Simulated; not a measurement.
# Current across vacuum gaps: Au(100) / 4.0 Å vacuum / Au(100) and others, part 2 of 2

Wanted: the decay constant and apparent barrier from a series of gaps about Au(100) / 4.0 Å vacuum / Au(100).

unnamed code; plane-wave DFT, PBE, PAW files; density and current solved under bias between two reservoirs (Landauer), atoms on ideal sites; PAW set soft_1.

So far. Step 2 (Gap of 4.0 Å): I/V at 0.4 V is 0.2165 G0 per cell.

**3. Gap of 5.5 Å, plane to plane**

The gap changes to 5.5 Å.

The cell differs from the one that the last finished run ended in (c 62.861 → 64.361 Å).

The input, input.yaml:

```yaml
crystal:
  lattice:
    - [2.8837582304, 0.0, 0.0]
    - [0.0, 2.8837582304, 0.0]
    - [0.0, 0.0, 64.36075]
  atoms:
    - { symbol: Au, position: [0.0, 0.0, 0.1087619395] }
    - { symbol: Au, position: [0.5, 0.5, 0.140444681] }
    - { symbol: Au, position: [0.0, 0.0, 0.1721274224] }
    - { symbol: Au, position: [0.5, 0.5, 0.2038101638] }
    - { symbol: Au, position: [0.0, 0.0, 0.2354929052] }
    - { symbol: Au, position: [0.5, 0.5, 0.2671756466] }
    - { symbol: Au, position: [0.0, 0.0, 0.2988583881] }
    - { symbol: Au, position: [0.5, 0.5, 0.3305411295] }
    - { symbol: Au, position: [0.0, 0.0, 0.3622238709] }
    - { symbol: Au, position: [0.5, 0.5, 0.3939066123] }
    - { symbol: Au, position: [0.0, 0.0, 0.4255893538] }
    - { symbol: Au, position: [0.5, 0.5, 0.4572720952] }
    - { symbol: Au, position: [0.5, 0.5, 0.5427279048] }
    - { symbol: Au, position: [0.0, 0.0, 0.5744106462] }
    - { symbol: Au, position: [0.5, 0.5, 0.6060933877] }
    - { symbol: Au, position: [0.0, 0.0, 0.6377761291] }
    - { symbol: Au, position: [0.5, 0.5, 0.6694588705] }
    - { symbol: Au, position: [0.0, 0.0, 0.7011416119] }
    - { symbol: Au, position: [0.5, 0.5, 0.7328243534] }
    - { symbol: Au, position: [0.0, 0.0, 0.7645070948] }
    - { symbol: Au, position: [0.5, 0.5, 0.7961898362] }
    - { symbol: Au, position: [0.0, 0.0, 0.8278725776] }
    - { symbol: Au, position: [0.5, 0.5, 0.859555319] }
    - { symbol: Au, position: [0.0, 0.0, 0.8912380605] }
kpoints:
  mp_grid: { grid: [7, 7, 1] }
hamiltonian:
  xc: pbe
  pseudopotentials: { kind: paw, paw: { folder: soft_1 } }
scf:
  occupations: { method: fermi_dirac, width: 0.1 }
  max_iter: 80
output:
  current_voltage:
    leads: [[5, 7], [17, 19]]
    bias: [0.4, 0.8]
    kmesh: [14, 14]
    de: 0.036
    electrode_ends: [11, 12]
  write_potential: true
  write_density: true
  volumetric_format: npy
```

On the command line:

```bash
$ dft run input.yaml --threads 4 --pin off --max-ram 15360MiB --backend cpu --events-out ev --progress --plain --runs-dir out
```

Numbers of over 12 decimals in the logs are rounded to 6 here.

Log:

```text
[...]
Crystal: 24 atoms, lattice volume = 535.228 Å³
Basis set: ecut = 420 eV, 10427 PW (Γ)
Bands: 274, of which v1, the nominal top of the filled ones, is band 228 counted from 1 (227 counted from 0)
Symmetry: 16 space group operations
[...]
k-points: 10 of 49
[...]
SCF iter   1: F=—  HF=-315633.164197 eV  |F-HF|=—  |Δ(HF+E_count)|=         —  Δρ=5.87e-2  dr2=2.71e1  ethr=3.10e-3  ⟨swp⟩=5.6  Hψ=9722  notcnv=0  defer=136
[...]
SCF iter  10: F=-315627.141792 eV  HF=-315627.141792 eV  |F-HF|=1.34e-9  |Δ(HF+E_count)|=   1.16e-8  Δρ=1.06e-6  dr2=5.66e-9  ethr=2.19e-11  ⟨swp⟩=13.7  Hψ=12584  notcnv=0
SCF 1 converged in 10 iterations: F = -315627.141792 eV  dr2 = 5.66e-9
[...]
bias +0 V, iteration  1: dr2 1.48e-1 eV, mean Fermi level 14.4550 eV
bias +0 V, iteration  2: dr2 6.47e-3 eV, mean Fermi level 14.4523 eV
bias +0 V, iteration  3: dr2 9.95e-4 eV, mean Fermi level 14.4539 eV
bias +0 V, iteration  4: dr2 7.49e-5 eV, mean Fermi level 14.4542 eV
bias +0 V, iteration  5: dr2 6.80e-6 eV, mean Fermi level 14.4542 eV
bias +0 V, iteration  6: dr2 3.12e-7 eV, mean Fermi level 14.4542 eV
bias +0 V, iteration  7: dr2 2.56e-8 eV, mean Fermi level 14.4542 eV
bias +0.4 V, iteration  1: dr2 2.66e1 eV, mean Fermi level 14.4644 eV
bias +0.4 V, iteration  2: dr2 5.93e0 eV, mean Fermi level 14.4553 eV
bias +0.4 V, iteration  3: dr2 3.81e-3 eV, mean Fermi level 14.4555 eV
bias +0.4 V, iteration  4: dr2 1.20e-3 eV, mean Fermi level 14.4545 eV
bias +0.4 V, iteration  5: dr2 1.38e-5 eV, mean Fermi level 14.4544 eV
bias +0.4 V, iteration  6: dr2 1.03e-6 eV, mean Fermi level 14.4544 eV
bias +0.4 V, iteration  7: dr2 7.63e-8 eV, mean Fermi level 14.4544 eV
bias +0.8 V, iteration  1: dr2 9.54e-5 eV, mean Fermi level 14.4547 eV
bias +0.8 V, iteration  2: dr2 6.90e-6 eV, mean Fermi level 14.4543 eV
bias +0.8 V, iteration  3: dr2 1.40e-6 eV, mean Fermi level 14.4544 eV
bias +0.8 V, iteration  4: dr2 2.35e-8 eV, mean Fermi level 14.4543 eV
transmission: 130 of 1224 steps passed
transmission: 250 of 1224 steps passed
[...]
transmission: 1224 of 1224 steps passed
[...]
SCF converged after 10 iterations
Free energy (F): -315627.141792 eV
[...]
Internal energy: -315626.938242 eV  (E = F + TS)
E sigma→0 (E₀):  -315627.040017 eV
Entropy (-TS):   -0.203550 eV (-8.481 meV/atom)
Fermi energy:    14.437259 eV
[...]
--- Band table (eV; the first three rows and the last of 10) ---
  k-point 0: bands = [... 224 lower, 12.6965, 12.6965, 12.7502, 12.7502, 12.7504, 12.7504, 12.8204, 12.8204, ... 42 higher]
  k-point 1: bands = [... 224 lower, 12.6431, 12.6431, 12.6872, 12.7246, 12.7867, 12.7868, 12.7900, 12.7901, ... 42 higher]
  k-point 2: bands = [... 224 lower, 12.6815, 12.6816, 12.6884, 12.6885, 12.9649, 12.9911, 13.8659, 13.9021, ... 42 higher]
  k-point 9: bands = [... 224 lower, 16.5776, 16.5782, 17.1219, 17.1294, 17.1492, 17.1513, 17.6764, 17.6849, ... 42 higher]
--- Current–voltage curve ---
[...]
electrodes : end at 29.43 and 34.93 Å
  density    : 288 bands, filled at a thermal energy of 1.000e-1 eV; current at 300 K
[...]
At 0 V the conductance is 9.1546e-7 S, 1.1008e13 S/m².
```

It took 8 min on 4 threads of Arm Neoverse V1, shared host; peak memory 4.2 GiB.

Numbers from this step:

```yaml
free_energy: -315627.1418 eV
energy_at_zero_smearing: -315627.0400 eV
fermi_energy: 14.44 eV
conductance_at_0_v: 1.10e13 S/m²
conductance_at_0_v_per_cell: 0.01182 G₀
current_at_0p4_v: 3.68e-7 A
voltage_drop_at_0p4_v: 0.3944 V
current_at_0p8_v: 7.49e-7 A
voltage_drop_at_0p8_v: 0.7881 V
i_v_at_the_lowest_positive_bias_per_cell: 0.01186 G₀
```

Cell area 8.316 Å². The current through one cell, I by bias:

| bias (V) | current through one cell, I (μA) |
| --- | --- |
| 0.000 | 0 |
| 0.400 | 0.368 |
| 0.800 | 0.749 |

Curves for up to five of the biases; the window between the two Fermi levels is ±V/2. The transmission per spin, zone mean by energy, zero at the mean Fermi level; read off at these points:

| energy (eV) | 0 V | 0.4 V | 0.8 V |
| --- | --- | --- | --- |
| -0.684 | - | - | 0.00770 |
| -0.648 | - | - | 0.00805 |
| -0.612 | - | - | 0.00822 |
| -0.576 | - | - | 0.00838 |
| -0.540 | - | - | 0.00855 |
| -0.504 | - | - | 0.00873 |
| -0.468 | - | 0.00887 | 0.00886 |
| -0.432 | - | 0.00898 | 0.00905 |
| -0.396 | - | 0.00919 | 0.00925 |
| -0.360 | - | 0.00939 | 0.00945 |
| -0.324 | - | 0.00960 | 0.00966 |
| -0.288 | 0.00977 | 0.00981 | 0.00988 |
| -0.252 | 0.00999 | 0.0100 | 0.00997 |
| -0.216 | 0.0102 | 0.0103 | 0.0103 |
| -0.180 | 0.0105 | 0.0105 | 0.0106 |
| -0.144 | 0.0107 | 0.0107 | 0.0107 |
| -0.108 | 0.0110 | 0.0110 | 0.0110 |
| -0.072 | 0.0112 | 0.0113 | 0.0113 |
| -0.036 | 0.0115 | 0.0115 | 0.0116 |
| 0.000 | 0.0118 | 0.0118 | 0.0117 |
| 0.036 | 0.0121 | 0.0122 | 0.0121 |
| 0.072 | 0.0124 | 0.0123 | 0.0124 |
| 0.108 | 0.0127 | 0.0127 | 0.0128 |
| 0.144 | 0.0131 | 0.0131 | 0.0131 |
| 0.180 | 0.0134 | 0.0134 | 0.0135 |
| 0.216 | 0.0138 | 0.0138 | 0.0138 |
| 0.252 | 0.0138 | 0.0142 | 0.0142 |
| 0.288 | 0.0145 | 0.0146 | 0.0146 |
| 0.324 | - | 0.0150 | 0.0150 |
| 0.360 | - | 0.0154 | 0.0154 |
| 0.396 | - | 0.0158 | 0.0158 |
| 0.432 | - | 0.0164 | 0.0162 |
| 0.468 | - | 0.0166 | 0.0167 |
| 0.504 | - | - | 0.0170 |
| 0.540 | - | - | 0.0171 |
| 0.576 | - | - | 0.0175 |
| 0.612 | - | - | 0.0179 |
| 0.648 | - | - | 0.0181 |
| 0.684 | - | - | 0.0190 |

The open channels of the leads at 0 V, zone mean by energy, zero at the Fermi level:

| energy (eV) | channels left | channels right |
| --- | --- | --- |
| -0.288 | 0.883 | 0.883 |
| -0.252 | 0.862 | 0.862 |
| -0.216 | 0.862 | 0.862 |
| -0.180 | 0.883 | 0.883 |
| -0.144 | 0.903 | 0.903 |
| -0.108 | 0.903 | 0.903 |
| -0.072 | 0.903 | 0.903 |
| -0.036 | 0.903 | 0.903 |
| 0.000 | 0.944 | 0.944 |
| 0.036 | 0.944 | 0.944 |
| 0.072 | 0.944 | 0.944 |
| 0.108 | 0.944 | 0.944 |
| 0.144 | 0.944 | 0.944 |
| 0.180 | 0.944 | 0.944 |
| 0.216 | 0.944 | 0.944 |
| 0.252 | 0.903 | 0.903 |
| 0.288 | 0.985 | 0.985 |

The Hartree potential energy less that at 0 V, planar mean by z:

| z (Å) | 0.4 V (eV) | 0.8 V (eV) |
| --- | --- | --- |
| 0 | -0.00272 | -0.00499 |
| 2 | 0.0706 | 0.141 |
| 4 | 0.143 | 0.286 |
| 6 | 0.198 | 0.395 |
| 8 | 0.199 | 0.398 |
| 10 | 0.200 | 0.399 |
| 12 | 0.200 | 0.400 |
| 14 | 0.200 | 0.399 |
| 16 | 0.199 | 0.398 |
| 18 | 0.198 | 0.395 |
| 20 | 0.198 | 0.394 |
| 22 | 0.198 | 0.395 |
| 24 | 0.198 | 0.395 |
| 26 | 0.197 | 0.394 |
| 28 | 0.194 | 0.389 |
| 30 | 0.195 | 0.390 |
| 32 | 0.0265 | 0.0581 |
| 34 | -0.188 | -0.374 |
| 36 | -0.193 | -0.385 |
| 38 | -0.197 | -0.393 |
| 40 | -0.197 | -0.394 |
| 42 | -0.197 | -0.393 |
| 44 | -0.196 | -0.392 |
| 46 | -0.196 | -0.392 |
| 48 | -0.197 | -0.396 |
| 50 | -0.199 | -0.399 |
| 52 | -0.200 | -0.401 |
| 54 | -0.199 | -0.399 |
| 56 | -0.197 | -0.396 |
| 58 | -0.199 | -0.398 |
| 60 | -0.161 | -0.319 |
| 62 | -0.0892 | -0.177 |
| 64 | -0.0159 | -0.0313 |

I/V at 0.4 V is 0.01186 G0 per cell, against 0.2165 at 4 Å.

By hand for the two widest gaps: β = ln(0.216/0.0119) / (5.5 − 4) Å = 1.94 Å⁻¹, and ħ²β²/8m = 0.9525 eV Å² × β² = 3.57 eV.

**4. Differences of the sweep at 4.0 Å**

This step: plane-wave DFT, PBE, PAW files; density and current solved under bias between two reservoirs (Landauer), differences of the sweep; PAW set soft_1.

The dI/dV by differences stays at 0.217 G0 a cell for bias from 0.2 to 0.6 V.

**5. Differences of the sweep at 5.5 Å**

The dI/dV by differences by bias:

| bias (V) | dI/dV by differences (G0 a cell) |
| --- | --- |
| 0.200 | 0.0119 |
| 0.600 | 0.0123 |

**6. Fit against the gap**

This step: plane-wave DFT, PBE, PAW files; density and current solved under bias between two reservoirs (Landauer), atoms on ideal sites; fit of ln against the gap; PAW set soft_1.

The conductance at 0 V by gap:

| gap (Å) | conductance at 0 V (S/m²) |
| --- | --- |
| 4.000 | 2.0e14 |
| 5.500 | 1.1e13 |

Table of current at 0.8 V by gap:

| gap (Å) | current at 0.8 V (μA) |
| --- | --- |
| 4.000 | 13.4 |
| 5.500 | 0.749 |

**7. Outcome**

| Item | Value |
| --- | --- |
| I/V at 0.4 V, gap 4 Å | 0.2165 G0 per cell |
| I/V at 0.4 V, gap 5.5 Å | 0.01186 G0 per cell |
| decay constant β between the two widest gaps | 1.94 Å⁻¹ |
| apparent barrier ħ²β²/8m from the widest gaps | 3.57 eV |

Between the two widest gaps the current (at 0.4 V) falls by a factor of 6.9 per ångström (β = 1.9 Å⁻¹), an apparent barrier of 3.6 eV. The gaps are counted from plane to plane of nuclei. An apparent barrier under the work function is expected while the two surface potentials overlap. At 0.8 V the share of the bias that falls between the cuts in the two leads rises from 81 % at 4 Å to 98.5 % at 5.5 Å. On every other k-point the current at 4 Å differs by up to 2.2 % (at 0.4 V), a sign, though no proof, that the mesh serves. Spin-orbit coupling is left out, which matters for Au.

[Logs are printed without paths, hosts, clocks, repeated set-up lines and the standing remarks that a program may print on its own settings, such as how far it seeks lower states.]

[Hosts, paths, dates, database ids (printed as entryN), source tags and the programs' standing remarks are cut or masked in the printed files.]
